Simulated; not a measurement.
**Optical response of Pb2SO (model structure)**

Aim: the dielectric function of Pb2SO (model structure), and the optical constants that follow from it. The structure is a model built here, which may or may not match a known phase. It was built so: 1 of the 2 S atoms of the cell replaced by O in the Cmcm structure of PbS.

Method: DFT, PBE, plane-wave PAW, default files, scalar-relativistic, independent-particle optical response without local fields.

This is a report of a sequence of runs, with most program output left out.

### Step 1. Set-up

The structure is orthorhombic, space group Amm2 (No. 38). Conventional cell: a = 3.980 Å, b = 3.869 Å, c = 11.145 Å, α = 90.00°, β = 90.00°, γ = 90.00°. Nearest to Pb lie 1 O at 2.50 Å and 4 S at 2.78 Å. Nearest to Pb lie 1 S at 2.50 Å and 4 O at 2.78 Å. Nearest to S lie 5 Pb at 2.50 to 2.78 Å. O has 5 Pb at 2.50 to 2.78 Å nearest. 1 of the 2 S atoms of the cell replaced by O in the Cmcm structure of PbS. Farther neighbours and most contacts between anions are not listed.

### Step 2. Relaxation

Spectra hang on bond lengths, so the cell is first brought to its minimum.

This step: DFT, PBE, plane-wave PAW, default files, scalar-relativistic, relaxation.

input.yaml reads:

```yaml
crystal:
  lattice:
    - [1.93452174, -5.57238348, 0.0]
    - [1.93452174, 5.57238348, 0.0]
    - [0.0, 0.0, 3.98010946]
  atoms:
    - { symbol: Pb, position: [0.13056335, 0.86943665, 0.25] }
    - { symbol: Pb, position: [0.86943665, 0.13056335, 0.75] }
    - { symbol: S, position: [0.64520291, 0.35479709, 0.75] }
    - { symbol: O, position: [0.35479709, 0.64520291, 0.25] }
kpoints:
  mp_grid: { grid: [6, 6, 6] }
scf:
  occupations: { method: fermi_dirac, width: 0.05 }
hamiltonian:
  xc: pbe
  pseudopotentials: { kind: paw }
output:
  forces: true
  stress: true
relax:
  f_tol: 0.02
  max_steps: 50
  cell: {}
```

Command:

```sh
$ dft run input.yaml --threads 2 --pin off --max-ram 5120MiB --backend cpu --events-out ev --progress --plain --runs-dir out
```

Run time: 27 s. Hardware: 2 threads of AMD EPYC 9R45, shared host; peak memory 0.49 GiB; 52 s of CPU time.

The steps of the relaxation:

```
step  energy less that of the first step (eV)  largest force component (eV/Å)  pressure (GPa)  volume (Å³)
   1                                   0.0000                          1.4411            4.79        85.81
   2                                  -0.2981                          0.6315           -0.20        91.81
   3                                  -0.2889                          0.9231            0.23        95.76
   4                                  -0.3402                          0.0476            0.28        93.71
   5                                  -0.3404                          0.0363           -0.13        94.67
   6                                  -0.3406                          0.0121           -0.03        94.63
  7*                                  -0.3543                          0.0123            0.18        94.63
   8                                  -0.3544                          0.0124            0.01        95.44
   9                                  -0.3543                          0.0067            0.01        95.71
 10*                                  -0.3554                          0.0067            0.02        95.71
  11                                  -0.3553                          0.0029            0.00        95.82
 12*                                  -0.3554                          0.0029            0.00        95.82
```

Relaxation steps marked * repeat the geometry before them on a plane-wave basis chosen anew for their cell, so energy and pressure can jump there. Relaxation step 3 was tried and not accepted.

Forces are held to the 4 operations that the run works with; a distortion that breaks them can't arise in this run.

```
conventional cell, symmetrised  before   after   change
                         a (Å)   3.980   4.063   +2.1 %
                         b (Å)   3.869   4.000   +3.4 %
                         c (Å)  11.145  11.791   +5.8 %
              volume (Å³/atom)   21.45   23.96  +11.7 %
```

The atoms that moved most (Å, as changes of fractional coordinates times the final cell):

```
atom     dx      dy     dz  length
  O4  0.000   0.218  0.000   0.218
 Pb1  0.000  -0.180  0.000   0.180
 Pb2  0.000  -0.030  0.000   0.030
  S3  0.000  -0.008  0.000   0.008
```

Final coordinates:

```cif
data_structure
_symmetry_space_group_name_H-M 'P 1'
_symmetry_Int_Tables_number 1
_cell_length_a 6.2257
_cell_length_b 6.2257
_cell_length_c 4.0629
_cell_angle_alpha 90.000
_cell_angle_beta 90.000
_cell_angle_gamma 142.520
_cell_volume 95.82
loop_
_atom_site_label
_atom_site_type_symbol
_atom_site_fract_x
_atom_site_fract_y
_atom_site_fract_z
_atom_site_occupancy
Pb1 Pb 0.14587 0.85413 0.25000 1
Pb2 Pb 0.87195 0.12805 0.75000 1
S3 S 0.64585 0.35415 0.75000 1
O4 O 0.33633 0.66367 0.25000 1
```

The relaxation ends with a largest force component of 0.0029 eV/Å and a pressure of 0.00 GPa.

### Step 3. Ground state and bands

First the ground state: is it a metal or has it a gap?

This step: DFT, PBE, plane-wave PAW, default files, scalar-relativistic, ground state.

input.yaml reads:

```yaml
crystal:
  lattice:
    - [2.0001379419, -5.8956615175, 0.0]
    - [2.0001379419, 5.8956615175, 0.0]
    - [0.0, 0.0, 4.0628773748]
  atoms:
    - { symbol: Pb, position: [0.1458687414, 0.8541312586, 0.25] }
    - { symbol: Pb, position: [0.8719513131, 0.1280486869, 0.75] }
    - { symbol: S, position: [0.6458543558, 0.3541456442, 0.75] }
    - { symbol: O, position: [0.3363255898, 0.6636744102, 0.25] }
kpoints:
  mp_grid: { grid: [6, 6, 6] }
  band_path:
    path:
      - [[0.0, 0.0, 0.0], [0.27877364, 0.27877364, 0.0], [0.0, 0.5, 0.0], [0.0, 0.5, 0.5], [0.27877364, 0.27877364, 0.5], [0.0, 0.0, 0.5], [0.0, 0.0, 0.0], [-0.5, 0.5, 0.0], [-0.27877364, 0.72122636, 0.0], [-0.27877364, 0.72122636, 0.5], [-0.5, 0.5, 0.5], [-0.5, 0.5, 0.0]]
      - [[0.0, 0.0, 0.5], [-0.5, 0.5, 0.5]]
    npoints: 5
scf:
  occupations: { method: fermi_dirac, width: 0.05 }
  n_extra_bands: 8
hamiltonian:
  xc: pbe
  pseudopotentials: { kind: paw }
output:
  forces: true
  stress: true
  populations: true
  write_bands: true
  write_density: true
  write_potential: true
  elf: true
  volumetric_format: npy
```

Wall time 5.3 s (2 threads); peak memory 0.51 GiB; 10 s of CPU time.

This step gave:

| Property | Result |
| --- | --- |
| free energy | -25282.2522 eV |
| Fermi energy | 8.265 eV |
| gap by band count | 0.3969 eV |
| electrons | 40 |
| symmetry operations | 4 |
| pressure | 0.002373 GPa |
| volume | 95.82 Å³ |
| gap on the path | 0.3855 eV |
| least direct gap on the path | 0.8940 eV |

There is a gap, 0.39 eV on the path, so no carriers' term is needed. The cell is left with a pressure of 0.0 GPa after its relaxation.

Electronic bands along the path, in eV, zero at the Fermi level; v1 is the highest filled band, c1 the lowest empty one:

```
          point     v4     v3     v2     v1    c1    c2    c3    c4
              Γ  -3.34  -2.27  -2.19  -1.40  3.63  3.98  4.41  4.54
0.40 of the way  -2.74  -2.02  -1.80  -1.27  1.44  3.73  3.97  4.30
              X  -2.24  -2.00  -1.89  -0.48  0.50  1.62  2.28  2.54
0.60 of the way  -2.19  -2.01  -1.73  -0.43  0.57  1.49  2.29  2.48
              S  -2.18  -2.01  -1.70  -0.39  0.60  1.47  2.30  2.40
0.40 of the way  -2.96  -2.33  -2.02  -1.63  1.16  2.15  3.03  3.37
              R  -3.45  -3.32  -2.34  -2.21  2.34  2.59  3.11  4.34
0.40 of the way  -3.36  -3.29  -2.36  -2.21  2.25  2.39  3.36  4.53
              A  -3.20  -3.12  -2.36  -2.20  1.99  2.11  3.71  5.07
0.60 of the way  -3.14  -2.53  -2.24  -2.01  1.74  2.74  3.38  3.56
              Z  -2.12  -1.94  -1.58  -0.16  0.73  1.38  2.64  3.25
0.60 of the way  -3.02  -2.12  -1.90  -1.35  2.77  3.54  3.65  3.91
              Γ  -3.34  -2.27  -2.19  -1.40  3.63  3.98  4.41  4.54
0.60 of the way  -3.45  -2.28  -2.17  -1.36  2.00  3.95  4.36  4.37
              Y  -2.82  -2.34  -2.12  -1.32  0.86  3.76  4.45  4.63
0.40 of the way  -2.73  -2.21  -1.82  -1.39  1.03  3.12  3.40  4.09
             X1  -2.24  -2.00  -1.89  -0.48  0.50  1.62  2.28  2.54
0.60 of the way  -2.93  -2.60  -2.25  -2.00  1.05  2.62  3.37  4.51
             A1  -3.20  -3.12  -2.36  -2.20  1.99  2.11  3.71  5.07
0.60 of the way  -2.38  -2.07  -1.61  -1.22  0.22  1.58  3.47  3.79
              T  -2.04  -2.03  -1.73  -1.15  0.72  1.28  2.64  2.77
0.60 of the way  -2.71  -2.00  -1.66  -1.32  1.10  1.65  4.17  4.27
              Y  -2.82  -2.34  -2.12  -1.32  0.86  3.76  4.45  4.63
      jump to Z  -2.12  -1.94  -1.58  -0.16  0.73  1.38  2.64  3.25
0.40 of the way  -2.13  -1.97  -1.61  -0.49  0.79  1.40  2.69  3.42
              T  -2.04  -2.03  -1.73  -1.15  0.72  1.28  2.64  2.77
```

Valence density in the ac plane of the conventional cell at fractional y = 0.000, with atoms of Pb and S and O within 0.2 Å of it. It is the smooth field of the valence electrons, not physical close to the nuclei.

Ten steps, logarithmic in the rise over the least value, from '0' (0.02 × 1e0 e/Å³) to '9' (8.92 × 1e0 e/Å³), each cell a mean:
```
22110000001112
55421000012345
98642100113578
99752110123689
87532100012467
44321000001234
65421000001345
98631000012478
87531000012468
54310000001234
11000000000001
00000000000000
00001111110000
00012344432100
01134555553210
01234543554211
00124555543210
00012344332100
00012344332100
00124677753100
00136899975210
00135789864210
00123456542100
00011222211000
```

Electrostatic potential energy in the ac plane of the conventional cell at fractional y = 0.000, with atoms of Pb and S and O within 0.2 Å of it. With pseudopotentials it is smooth inside the atoms' cores, unlike the true potential.

Ten even steps from '0' (-33 eV) to '9' (13 eV), each cell a mean:
```
88999999999988
34689999998753
10058999987301
31037899986102
00268999987410
56789999999876
57999999999986
01699999999840
02799999999941
88999999999998
99999999999999
99999999999999
99999999999999
99999866789999
99986211148999
99985112127999
99997421358999
99999877889999
99998766678999
99874100026899
99861023103789
99872011004899
99987422357899
99999888889999
```

### Step 4. Spectrum

The spectrum is a sum over vertical transitions between filled and empty bands at the fixed density, so many empty bands are needed.

This step: DFT, PBE, plane-wave PAW, default files, scalar-relativistic, independent-particle optical response without local fields.

input.yaml, the sections that differ from step 3:

```yaml
kpoints:
  mp_grid: { grid: [6, 6, 6] }
scf:
  occupations: { method: fixed }
output:
  optics:
    e_range: [0, 40]
    de: 0.05
    sigma: 0.15
    nscf_kmesh: { grid: [8, 8, 8] }
    bands: auto
# crystal, hamiltonian: as in step 3
```

The job ended after 2.8 min (2 threads; peak memory 2.3 GiB).

Numbers from this step:

* electronic dielectric constant ε∞, mean over x, y and z (by symmetry where fewer were run): 14.76
* absorption onset, first axis (α over 10⁴ cm⁻¹, or the direct gap if that lies higher): 0.8309 eV
* main peak of Im epsilon, first axis: 3.110 eV
* centre of weight of the strongest loss peak in the window: 14.76 eV
* photocurrent from vertical transitions in a film 500 nm thick on a perfect mirror (two passes), AM1.5G, no front reflection, all carriers collected: 52.66 mA/cm²
* least direct gap on the mesh: 0.8309 eV
* bands summed: 96
* spectra valid up to: 41.65 eV
* program's estimate of the k-sum error in Im epsilon: 0.09 %
* electrons in the f-sum: 41.20

The Im ε has structure finer than the step of the table below, so its rows give means over 2 eV, whole bins alone (the curve runs from 0 to 36.5 eV). Peaks (eV: height): E ∥ x 1.2: 12.7, 3.1: 19.1; E ∥ y 1.2: 4.84, 3.8: 17.0; E ∥ z 1.1: 15.5, 3.0: 22.7.

Table of Im ε by photon energy; means over each step:

```
photon energy (eV)  E ∥ x  E ∥ y  E ∥ z
                 2   10.7   4.44   12.1
                 4   12.5   13.0   12.2
                 6   4.47   6.07   4.54
                 8   2.36   2.69   2.27
                10   2.61   2.77   2.53
                12   1.40   1.37   1.33
                14  0.601  0.685  0.624
                16  0.369  0.373  0.358
                18  0.453  0.460  0.474
                20  0.661  0.632  0.642
                22  0.551  0.434  0.531
                24  0.237  0.245  0.245
                26  0.231  0.270  0.230
                28  0.277  0.270  0.278
                30  0.322  0.303  0.328
                32  0.388  0.385  0.388
                34  0.420  0.383  0.390
```

Re ε against photon energy:

```
photon energy (eV)    E ∥ x   E ∥ y   E ∥ z
                 0     15.8    11.2    17.3
                 1     20.7    13.5    20.7
                 2     15.1    12.0    15.1
                 3     9.74    13.4    7.11
                 4    -2.74    2.40   -2.90
                 5    -2.41   -2.11   -2.24
                 6    -3.27   -2.22   -2.72
                 7   -0.960   -1.82   -1.35
                 8  -0.0654   -1.14  0.0258
                 9   0.0463   0.433   0.233
                10   -0.937   -1.10  -0.788
                11   -0.544  -0.808  -0.709
                12   -0.561  -0.662  -0.548
                13   -0.407  -0.487  -0.380
                14   -0.150  -0.247  -0.226
                15    0.188  0.0919   0.187
                16    0.415   0.275   0.377
                17    0.626   0.574   0.658
                18    0.796   0.782   0.822
                19    0.805   0.681   0.777
                20    0.781   0.653   0.719
                21    0.626   0.515   0.643
                22    0.530   0.572   0.551
                23    0.512   0.563   0.525
                24    0.703   0.747   0.725
                25    0.805   0.824   0.805
                26    0.897   0.890   0.891
                27    0.966   0.888   0.956
                28    0.948   0.969   0.996
                29     1.02   0.988    1.02
                30     1.04    1.03    1.05
                31     1.07    1.05    1.05
                32     1.07    1.03    1.05
                33     1.07    1.00    1.02
                34     1.04    1.06    1.04
                35     1.04    1.04    1.09
                36     1.08    1.05    1.08
```

Values under 1 per cm are given as 1. The absorption coefficient by photon energy:

```
photon energy (eV)  E ∥ x (1/cm)  E ∥ y (1/cm)  E ∥ z (1/cm)
              0.00             1             1             1
              2.00         2.2e5         71019         2.0e5
              4.00         1.1e6         1.0e6         1.0e6
              6.00         1.3e6         1.2e6         1.2e6
              8.00         8.9e5         1.1e6         8.2e5
             10.00         1.4e6         1.5e6         1.4e6
             12.00         1.2e6         1.3e6         1.2e6
             14.00         8.8e5         1.0e6         9.5e5
             16.00         4.2e5         4.8e5         4.4e5
             18.00         4.4e5         4.4e5         4.5e5
             20.00         6.8e5         6.9e5         6.5e5
             22.00         8.3e5         5.3e5         8.0e5
             24.00         3.3e5         3.2e5         3.4e5
             26.00         3.2e5         3.7e5         3.1e5
             28.00         3.9e5         3.9e5         3.9e5
             30.00         4.6e5         4.4e5         4.8e5
             32.00         6.2e5         6.6e5         6.2e5
             34.00         6.9e5         6.0e5         6.3e5
             36.00         7.3e5         7.1e5         7.8e5
```

[end of part 1 of 2]

[Logs are printed without paths, hosts, clocks, repeated set-up lines and the standing remarks that a program may print on its own settings, such as how far it seeks lower states.]

[Hosts, paths, dates, database ids (printed as entryN), source tags and the programs' standing remarks are cut or masked in the printed files.]
